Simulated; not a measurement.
# Simulated STM of Cu(100)-p(2x2)-Pb, hollow site

Wanted: filled- and empty-state images of Cu(100)-p(2x2)-Pb, hollow site.

Calculated with an electronic-structure code; plane-wave DFT, PBE, built-in PAW, in the first sound run; inputs show where later runs differ.

### Step 1. Starting point

The cell holds 17 atoms: 16 Cu and 1 Pb. Cell: a = 5.105 Å, b = 5.105 Å, c = 24.601 Å, α = 90.0°, β = 90.0°, γ = 90.0°. Vacuum lies along c.

### Step 2. Relaxing the slab

The structure is relaxed first, because levels and dipoles at a surface follow the positions of the outer atoms.

File input.yaml:

```yaml
crystal:
  lattice:
    - [5.1053109602, 0.0, 0.0]
    - [0.0, 5.1053109602, 0.0]
    - [0.0, 0.0, 24.6012092764]
  atoms:
    - { symbol: Cu, position: [0.25, 0.25, 0.3455114708] }
    - { symbol: Cu, position: [0.25, 0.75, 0.3455114708] }
    - { symbol: Cu, position: [0.75, 0.25, 0.3455114708] }
    - { symbol: Cu, position: [0.75, 0.75, 0.3455114708] }
    - { symbol: Cu, position: [0.0, 0.0, 0.4188818478] }
    - { symbol: Cu, position: [0.0, 0.5, 0.4188818478] }
    - { symbol: Cu, position: [0.5, 0.0, 0.4188818478] }
    - { symbol: Cu, position: [0.5, 0.5, 0.4188818478] }
    - { symbol: Cu, position: [0.25, 0.25, 0.4922522248] }
    - { symbol: Cu, position: [0.25, 0.75, 0.4922522248] }
    - { symbol: Cu, position: [0.75, 0.25, 0.4922522248] }
    - { symbol: Cu, position: [0.75, 0.75, 0.4922522248] }
    - { symbol: Cu, position: [0.0, 0.0, 0.5656226019] }
    - { symbol: Cu, position: [0.0, 0.5, 0.5656226019] }
    - { symbol: Cu, position: [0.5, 0.0, 0.5656226019] }
    - { symbol: Cu, position: [0.5, 0.5, 0.5656226019] }
    - { symbol: Pb, position: [0.25, 0.25, 0.6544885292] }
kpoints:
  mp_grid: { grid: [6, 6, 1] }
hamiltonian:
  xc: pbe
scf:
  occupations: { method: fermi_dirac, width: 0.1 }
  convergence: { dr2_threshold: 1.0e-08 }
efield:
  axis: 3
  dipole_correction: true
  ramp_position: 0.97
  ramp_width: 0.06
relax:
  f_tol: 0.015
  max_steps: 90
  constraints: [{ sites: [0, 1, 2, 3, 4, 5, 6, 7] }]
output:
  write_potential: true
  write_density: true
  volumetric_format: npy
```

Launch:

```console
$ dft run input.yaml --threads 4 --pin off --max-ram 12288MiB --backend cpu --events-out ev --progress --plain --runs-dir out
```

Numbers of over 12 decimals in the logs are rounded to 6 here.

The program printed:

```text
Engine: dft, aarch64-unknown-linux-gnu
Pseudopotentials: kind: paw
Pseudopotential: Cu, paw, valence charge 19, recommended cutoff 420 eV (normal), Cu.paw
Pseudopotential: Pb, paw, valence charge 14, recommended cutoff 420 eV (normal), Pb.paw
Functional definition: PBE
  parameter kappa = 0.804
  parameter beta = 0.066725
  exchange = pbe_x(kappa = kappa, mu = beta*pi^2/3)
  correlation = pbe_c(beta = beta)
Crystal: 17 atoms, lattice volume = 641.211 Å³
Basis set: ecut = 420 eV, 12491 PW (Γ), exchange–correlation on 72×72×360 points (8 copies of the dense FFT grid, shifted against one another)
Bands: 191, of which v1, the nominal top of the filled ones, is band 159 counted from 1 (158 counted from 0)
Symmetry: 8 space group operations
Space group: P4mm (ITA 99), of the structure as read, at distance tolerance 8.6e-5 Å
k-points: 10 of 36
Non-local potential: Cu, projectors of the file, l = 0: 3, l = 1: 2, l = 2: 3, l = 3: 1
Non-local potential: Pb, projectors of the file, l = 0: 2, l = 1: 2, l = 2: 2, l = 3: 2
PAW form: soft (Blöchl's): semilocal exchange-correlation on the pseudo side does not see the compensation charge
PAW one-centre angular grid: Cu, 590 points (default); XC on 64 Gauss nodes
PAW one-centre angular grid: Pb, 590 points (default); XC on 64 Gauss nodes
Initial density: superposition of atomic densities (neutral atoms: chi_scale 0, normalization atom), corrected by the library's trained network
Initial wavefunctions: pseudopotential atomic-orbital guess
Functional: x = pbe(κ = 0.804, μ = 0.219515), c = pbe(β = 0.066725)
SCF iter   1: F=—  HF=-117904.733767 eV  |F-HF|=—  |Δ(HF+E_count)|=         —  Δρ=2.05e-3  dr2=4.65e-1  ethr=1.77e-3  p=0.062 e·Å  D=1.74e-2 V/Å  ΔV_dip=-0.43 eV  dr2_dipole=2.53e-1  V_vac-E_F(+/−)=3.98/4.41 eV  ⟨swp⟩=8.0  Hψ=8105  notcnv=0  defer=130
efield: sawtooth ramp at fractional position 0.9700 (set: `efield.ramp_position`, or a place that a band, a saddle search or an elastic batch's reference lends), width 0.0600; the density the first Hamiltonian is built on has a dipole p = 0.062 e·Å; the dipole correction subtracts the counter field D = 1.74e-2 V/Å, which shifts the + side's vacuum level by -0.43 eV against the − side's; the planar-averaged density in the ramp window peaks in size at 3.1e-5 e/Å³
preconditioner: auto → LDOS  [metal: Δε(μ)=0.069 eV  Ē_g=8.417 eV  σ=0.100 eV  W_gap=0.17  n_scr=138 (ndim 8)  ℏωp=20.2 eV  f_vac=0.610  D(μ)=7.08/eV (n_scr^D=30)  β→1.0]
SCF iter   2: F=—  HF=-117904.737921 eV  |F-HF|=—  |Δ(HF+E_count)|=   4.15e-3  Δρ=1.25e-3  dr2=1.48e-2  ethr=1.46e-4  p=0.098 e·Å  D=2.76e-2 V/Å  ΔV_dip=-0.68 eV  dr2_dipole=3.30e-3  V_vac-E_F(+/−)=3.88/4.56 eV  ⟨swp⟩=2.0  Hψ=2506  notcnv=0  defer=172
SCF iter   3: F=—  HF=-117904.745674 eV  |F-HF|=—  |Δ(HF+E_count)|=   7.75e-3  Δρ=2.70e-3  dr2=2.94e-2  ethr=4.64e-6  p=0.104 e·Å  D=2.93e-2 V/Å  ΔV_dip=-0.72 eV  dr2_dipole=2.34e-4  V_vac-E_F(+/−)=3.84/4.57 eV  ⟨swp⟩=2.6  Hψ=3479  notcnv=0  defer=172
SCF iter   4: F=—  HF=-117904.741315 eV  |F-HF|=—  |Δ(HF+E_count)|=   4.36e-3  Δρ=1.57e-3  dr2=9.67e-3  ethr=4.64e-6  p=0.106 e·Å  D=2.98e-2 V/Å  ΔV_dip=-0.73 eV  dr2_dipole=1.58e-7  V_vac-E_F(+/−)=3.83/4.57 eV  ⟨swp⟩=2.5  Hψ=3406  notcnv=0  defer=172
SCF iter   5: F=—  HF=-117904.739382 eV  |F-HF|=—  |Δ(HF+E_count)|=   1.93e-3  Δρ=3.34e-4  dr2=4.84e-4  ethr=3.04e-6  p=0.107 e·Å  D=3.02e-2 V/Å  ΔV_dip=-0.74 eV  dr2_dipole=3.12e-6  V_vac-E_F(+/−)=3.84/4.58 eV  ⟨swp⟩=2.0  Hψ=2588  notcnv=0  defer=172
SCF iter   6: F=—  HF=-117904.739310 eV  |F-HF|=—  |Δ(HF+E_count)|=   7.28e-5  Δρ=1.71e-4  dr2=1.23e-4  ethr=1.52e-7  p=0.108 e·Å  D=3.04e-2 V/Å  ΔV_dip=-0.75 eV  dr2_dipole=7.40e-7  V_vac-E_F(+/−)=3.84/4.58 eV  ⟨swp⟩=2.3  Hψ=3220  notcnv=0  defer=172
SCF iter   7: F=—  HF=-117904.739268 eV  |F-HF|=—  |Δ(HF+E_count)|=   4.13e-5  Δρ=2.98e-5  dr2=8.43e-6  ethr=3.86e-8  p=0.108 e·Å  D=3.05e-2 V/Å  ΔV_dip=-0.75 eV  dr2_dipole=1.80e-7  V_vac-E_F(+/−)=3.84/4.59 eV  ⟨swp⟩=2.0  Hψ=2592  notcnv=0  defer=172
SCF iter   8: F=—  HF=-117904.739367 eV  |F-HF|=—  |Δ(HF+E_count)|=   9.87e-5  Δρ=2.30e-5  dr2=2.41e-6  ethr=2.65e-9  p=0.109 e·Å  D=3.07e-2 V/Å  ΔV_dip=-0.75 eV  dr2_dipole=1.02e-7  V_vac-E_F(+/−)=3.83/4.59 eV  ⟨swp⟩=2.8  Hψ=3248  notcnv=0  defer=166
SCF iter   9: F=—  HF=-117904.739368 eV  |F-HF|=—  |Δ(HF+E_count)|=   1.22e-6  Δρ=1.03e-5  dr2=5.18e-7  ethr=7.57e-10  p=0.109 e·Å  D=3.07e-2 V/Å  ΔV_dip=-0.76 eV  dr2_dipole=1.41e-8  V_vac-E_F(+/−)=3.83/4.59 eV  ⟨swp⟩=2.0  Hψ=2577  notcnv=0  defer=166
SCF iter  10: F=—  HF=-117904.739368 eV  |F-HF|=—  |Δ(HF+E_count)|=   4.42e-7  Δρ=4.27e-6  dr2=7.94e-8  ethr=1.63e-10  p=0.109 e·Å  D=3.07e-2 V/Å  ΔV_dip=-0.76 eV  dr2_dipole=2.79e-9  V_vac-E_F(+/−)=3.83/4.59 eV  ⟨swp⟩=2.0  Hψ=3236  notcnv=0  defer=166
SCF iter  11: F=—  HF=-117904.739369 eV  |F-HF|=—  |Δ(HF+E_count)|=   1.10e-7  Δρ=1.92e-6  dr2=2.45e-8  ethr=2.50e-11  p=0.109 e·Å  D=3.07e-2 V/Å  ΔV_dip=-0.76 eV  dr2_dipole=3.37e-9  V_vac-E_F(+/−)=3.83/4.59 eV  ⟨swp⟩=2.2  Hψ=3253  notcnv=0  defer=166
SCF iter  12: F=-117904.739369 eV  HF=-117904.739369 eV  |F-HF|=2.83e-8  |Δ(HF+E_count)|=   3.29e-8  Δρ=8.86e-7  dr2=4.52e-9  ethr=3.14e-12  p=0.109 e·Å  D=3.07e-2 V/Å  ΔV_dip=-0.76 eV  dr2_dipole=8.70e-10  V_vac-E_F(+/−)=3.83/4.59 eV  ⟨swp⟩=9.1  Hψ=12276  notcnv=0
SCF 1 converged in 12 iterations: F = -117904.739369 eV  dr2 = 4.52e-9
  greatest PAW one-centre occupation: 1.000 electrons in one spin orbital (limit 2), on the Cu atom at site 0 (counted from 0), in its partial waves of l = 0
relax step   1: F+E_penalty+E_count = -117904.73936867 eV  Δ(F+E_penalty+E_count) = +0.000e0 eV  max|allowed force component| = 5.770e-1 eV/Å  Δτ_max = 0.0000 Å  (12 SCF iters, accepted)
Initial density: handed on by an earlier stage of this run
Initial wavefunctions: those handed on with the density
iter 1 solved again at ethr=1.69e-5 eV; its pass at ethr=3.10e-3 eV (dr2=5.37e-2 eV) is discarded
SCF iter   1: F=—  HF=-117904.784765 eV  |F-HF|=—  |Δ(HF+E_count)|=         —  Δρ=1.69e-3  dr2=5.53e-2  ethr=1.69e-5  p=0.109 e·Å  D=3.07e-2 V/Å  ΔV_dip=-0.76 eV  dr2_dipole=2.00e-2  V_vac-E_F(+/−)=3.84/4.60 eV  ⟨swp⟩=2.0  Hψ=7407  notcnv=0  defer=162
[...]
efield: sawtooth ramp at fractional position 0.9700 (set: `efield.ramp_position`, or a place that a band, a saddle search or an elastic batch's reference lends), width 0.0600; the density the first Hamiltonian is built on has a dipole p = 0.094 e·Å; the dipole correction subtracts the counter field D = 2.66e-2 V/Å, which shifts the + side's vacuum level by -0.66 eV against the − side's; the planar-averaged density in the ramp window peaks in size at 1.8e-5 e/Å³
preconditioner: auto → LDOS  [metal: Δε(μ)=0.012 eV  Ē_g=8.483 eV  σ=0.100 eV  W_gap=0.03  n_scr=138 (ndim 8)  ℏωp=20.2 eV  f_vac=0.611  D(μ)=7.00/eV (n_scr^D=30)  β→1.0]
SCF iter   2: F=—  HF=-117904.787279 eV  |F-HF|=—  |Δ(HF+E_count)|=   4.00e-4  Δρ=3.23e-4  dr2=5.76e-4  ethr=3.42e-7  p=0.094 e·Å  D=2.66e-2 V/Å  ΔV_dip=-0.65 eV  dr2_dipole=4.07e-5  V_vac-E_F(+/−)=3.93/4.59 eV  ⟨swp⟩=2.0  Hψ=3571  notcnv=0  defer=177
SCF iter   3: F=—  HF=-117904.787296 eV  |F-HF|=—  |Δ(HF+E_count)|=   1.68e-5  Δρ=4.39e-4  dr2=7.62e-4  ethr=1.81e-7  p=0.094 e·Å  D=2.66e-2 V/Å  ΔV_dip=-0.65 eV  dr2_dipole=7.48e-6  V_vac-E_F(+/−)=3.93/4.59 eV  ⟨swp⟩=2.2  Hψ=3276  notcnv=0  defer=177
SCF iter   4: F=—  HF=-117904.787157 eV  |F-HF|=—  |Δ(HF+E_count)|=   1.40e-4  Δρ=1.32e-4  dr2=7.27e-5  ethr=1.81e-7  p=0.094 e·Å  D=2.66e-2 V/Å  ΔV_dip=-0.65 eV  dr2_dipole=3.08e-7  V_vac-E_F(+/−)=3.93/4.59 eV  ⟨swp⟩=2.0  Hψ=2477  notcnv=0  defer=177
SCF iter   5: F=—  HF=-117904.787214 eV  |F-HF|=—  |Δ(HF+E_count)|=   5.74e-5  Δρ=6.91e-5  dr2=1.81e-5  ethr=2.29e-8  p=0.094 e·Å  D=2.66e-2 V/Å  ΔV_dip=-0.65 eV  dr2_dipole=2.82e-8  V_vac-E_F(+/−)=3.93/4.59 eV  ⟨swp⟩=2.0  Hψ=2651  notcnv=0  defer=177
SCF iter   6: F=—  HF=-117904.787278 eV  |F-HF|=—  |Δ(HF+E_count)|=   6.36e-5  Δρ=1.60e-5  dr2=1.16e-6  ethr=5.70e-9  p=0.094 e·Å  D=2.66e-2 V/Å  ΔV_dip=-0.65 eV  dr2_dipole=3.37e-8  V_vac-E_F(+/−)=3.93/4.59 eV  ⟨swp⟩=2.0  Hψ=2591  notcnv=0  defer=177
SCF iter   7: F=—  HF=-117904.787278 eV  |F-HF|=—  |Δ(HF+E_count)|=   5.04e-7  Δρ=3.20e-6  dr2=4.74e-8  ethr=3.65e-10  p=0.094 e·Å  D=2.66e-2 V/Å  ΔV_dip=-0.65 eV  dr2_dipole=6.67e-11  V_vac-E_F(+/−)=3.93/4.59 eV  ⟨swp⟩=2.2  Hψ=3011  notcnv=0  defer=177
SCF iter   8: F=—  HF=-117904.787278 eV  |F-HF|=—  |Δ(HF+E_count)|=   1.63e-7  Δρ=2.52e-6  dr2=2.79e-8  ethr=3.14e-12  p=0.094 e·Å  D=2.66e-2 V/Å  ΔV_dip=-0.65 eV  dr2_dipole=5.86e-11  V_vac-E_F(+/−)=3.93/4.59 eV  ⟨swp⟩=10.1  Hψ=13650  notcnv=0
SCF iter   9: F=-117904.787278 eV  HF=-117904.787278 eV  |F-HF|=1.00e-8  |Δ(HF+E_count)|=   1.49e-8  Δρ=5.23e-7  dr2=2.29e-9  ethr=3.14e-12  p=0.094 e·Å  D=2.66e-2 V/Å  ΔV_dip=-0.65 eV  dr2_dipole=1.02e-10  V_vac-E_F(+/−)=3.93/4.59 eV  ⟨swp⟩=7.1  Hψ=12418  notcnv=0
SCF 4 converged in 9 iterations: F = -117904.787278 eV  dr2 = 2.29e-9
relax step   4: F+E_penalty+E_count = -117904.78727826 eV  Δ(F+E_penalty+E_count) = -8.311e-4 eV  max|allowed force component| = 2.414e-3 eV/Å  Δτ_max = 0.0086 Å  (9 SCF iters, accepted)
NSCF: frozen V_eff on 10 k-points
the band table was solved once a step of the walk had ended and its energy, with any forces and stress, was formed, with the checks that follow a solve (9020 applications of the Hamiltonian). They found nothing against the state; the energy, forces and stress were not computed again (output.eigenvalues in the input reference)
WARN: The output density's exchange-correlation potential varies sharply where the density is thin. Do not read a vacuum level from v_tot or v_xc, or from such a field of the output density. On a cell that repeats whose density bears no net charge and no dipole along the vacuum's axis use v_es (v_loc + v_h of the components); under efield.dipole_correction with no amplitude use v_es + v_field, which holds any externa [...]
SCF converged after 9 iterations
Free energy (F): -117904.787278 eV
Harris-Foulkes:  -117904.787278 eV  (|F-HF|=1.00e-8)
Internal energy: -117904.560428 eV  (E = F + TS)
E sigma→0 (E₀):  -117904.673853 eV
Entropy (-TS):   -0.226851 eV (-13.344 meV/atom)
Fermi energy:    2.674851 eV
Dipole field:    D = 0.026615 V/Å  (p = 0.094311 e·Å, saw-weighted, corrected)
Work function:   Φ+ = 3.9304 eV   Φ− = 4.5851 eV
Levels:          The Fermi level and band energies are counted from a zero that moves with the ramp; work functions are not
--- Per-component energies (eV) ---
  E_band       = -10134.515700
  E_kinetic    = 5081.036554
  E_local      = -747599.620152  (includes V_loc(G=0)·N_el)
  E_nonlocal   = 6607.956618
  E_hartree    = 367669.040211
  E_xc         = -1642.084088
  E_vxc        = -1965.633781  (∫ρ·V_xc dr)
  E_paw        = -37032.879978  (= ΣΔE_a)
  E_vpaw       = -7603.689824  (= ΣTr[D̂ρ^β])
  E_aug_tail   = 0.004456  (compensation charges beyond the density's cutoff)
  E_efield     = 0.001255  (sawtooth field / dipole correction)
  E_vefield    = 7.352498  (∫n·V_field dr)
  E_ewald      = 289011.984695
  E_smearing   = -0.226851  (= −TS)
  E_closure    = 0.000000  (closes the sum)
  Σ components = -117904.787278   (vs F -117904.787278, Δ=0.00e0)
--- Forces (eV/Å), atoms counted from 1 ---
  atom   1  Cu     0.00000000     0.00000000     0.09919310
  atom   2  Cu     0.00000000     0.00000000     0.11703699
  atom   3  Cu     0.00000000     0.00000000     0.11703699
  atom   4  Cu    -0.00000000     0.00000000     0.09998938
  atom   5  Cu     0.02420357     0.02420357    -0.10903669
  atom   6  Cu     0.02420357    -0.02420357    -0.10903669
  atom   7  Cu    -0.02420357     0.02420357    -0.10903669
  atom   8  Cu    -0.02420357    -0.02420357    -0.10903669
  atom   9  Cu    -0.00000000     0.00000000     0.00171999
  atom  10  Cu     0.00000000     0.00000000     0.00073380
  atom  11  Cu    -0.00000000     0.00000000     0.00073380
  atom  12  Cu     0.00000000     0.00000000    -0.00030712
  atom  13  Cu    -0.00012698    -0.00012698     0.00061160
  atom  14  Cu    -0.00012698     0.00012698     0.00061160
  atom  15  Cu     0.00012698    -0.00012698     0.00061160
  atom  16  Cu     0.00012698     0.00012698     0.00061160
  atom  17  Pb    -0.00000000     0.00000000    -0.00241365
  max |Σ_I F_I| component: 2.29e-5 eV/Å
--- Band table (eV; the first three rows and the last of 10) ---
  k-point 0: bands = [... 155 lower, 2.1996, 2.3035, 2.3275, 2.4308, 2.5135, 2.6610, 2.6610, 3.1815, ... 28 higher]
  k-point 1: bands = [... 155 lower, 2.2018, 2.2851, 2.4589, 2.5770, 2.6563, 2.9237, 3.2583, 3.5844, ... 28 higher]
  k-point 2: bands = [... 155 lower, 1.7388, 2.5865, 2.8357, 2.9238, 3.3606, 3.3663, 3.5057, 3.7119, ... 28 higher]
  k-point 9: bands = [... 155 lower, 1.3178, 1.4629, 1.4918, 2.3575, 2.3575, 2.7395, 2.8371, 3.9541, ... 28 higher]
--- Relaxed structure (4 steps of the walk, 4 accepted, 0 SCFs on fresh bases) ---
  F+E_penalty+E_count = -117904.78727826 eV   max|allowed force component| = 2.414e-3 eV/Å
  atoms:
    - { symbol: Cu, position: [0.25, 0.25, 0.345511] }
    - { symbol: Cu, position: [0.25, 0.750000, 0.345511] }
    - { symbol: Cu, position: [0.750000, 0.25, 0.345511] }
    - { symbol: Cu, position: [0.750000, 0.750000, 0.345511] }
    - { symbol: Cu, position: [0.0, 0.0, 0.418882] }
    - { symbol: Cu, position: [0.0, 0.5, 0.418882] }
    - { symbol: Cu, position: [0.5, 0.0, 0.418882] }
    - { symbol: Cu, position: [0.5, 0.5, 0.418882] }
    - { symbol: Cu, position: [0.25, 0.25, 0.493041] }
    - { symbol: Cu, position: [0.25, 0.750000, 0.493385] }
    - { symbol: Cu, position: [0.750000, 0.25, 0.493385] }
    - { symbol: Cu, position: [0.750000, 0.750000, 0.492966] }
    - { symbol: Cu, position: [-0.00351263, -0.00351263, 0.566979] }
    - { symbol: Cu, position: [-0.00351263, 0.503513, 0.566979] }
    - { symbol: Cu, position: [0.503513, -0.00351263, 0.566979] }
    - { symbol: Cu, position: [0.503513, 0.503513, 0.566979] }
    - { symbol: Pb, position: [0.25, 0.25, 0.650531] }
```

Elapsed: 3.1 min, on 4 threads of Arm Neoverse V1, shared host; peak memory 2.8 GiB.

The steps of the relaxation:

```csv
step,energy less that of the first step (eV),largest force component (eV/Å)
1,0.0000,0.5770
2,-0.0401,0.1165
3,-0.0471,0.0353
4,-0.0479,0.0024
```

Forces are held to the 8 operations that the run works with; a distortion that breaks them can't arise in this run.

The atoms that moved most (Å):

```csv
atom,dx,dy,dz,length
Pb17,0.000,0.000,-0.097,0.097
Cu16,0.018,0.018,0.033,0.042
Cu15,0.018,-0.018,0.033,0.042
Cu14,-0.018,0.018,0.033,0.042
Cu13,-0.018,-0.018,0.033,0.042
Cu10,0.000,0.000,0.028,0.028
Cu11,0.000,0.000,0.028,0.028
Cu9,0.000,0.000,0.019,0.019
```

This step gave:

```
energy at zero smearing        : -117904.6739 eV
work function, upper face      : 3.930 eV
work function, lower face      : 4.585 eV
dipole along the normal        : 0.09431 e·Å
step between the vacuum levels : -0.6547 eV
```

The relaxation took 4 steps and lowered the energy by 0.048 eV; the largest force on the free atoms ends at 0.0024 eV/Å.

The work function of the upper face is 3.93 eV.

(Part 1 of 3 ends here.)

[Logs are printed without paths, hosts, clocks, repeated set-up lines and the standing remarks that a program may print on its own settings, such as how far it seeks lower states.]

[Hosts, paths, dates, database ids (printed as entryN), source tags and the programs' standing remarks are cut or masked in the printed files.]
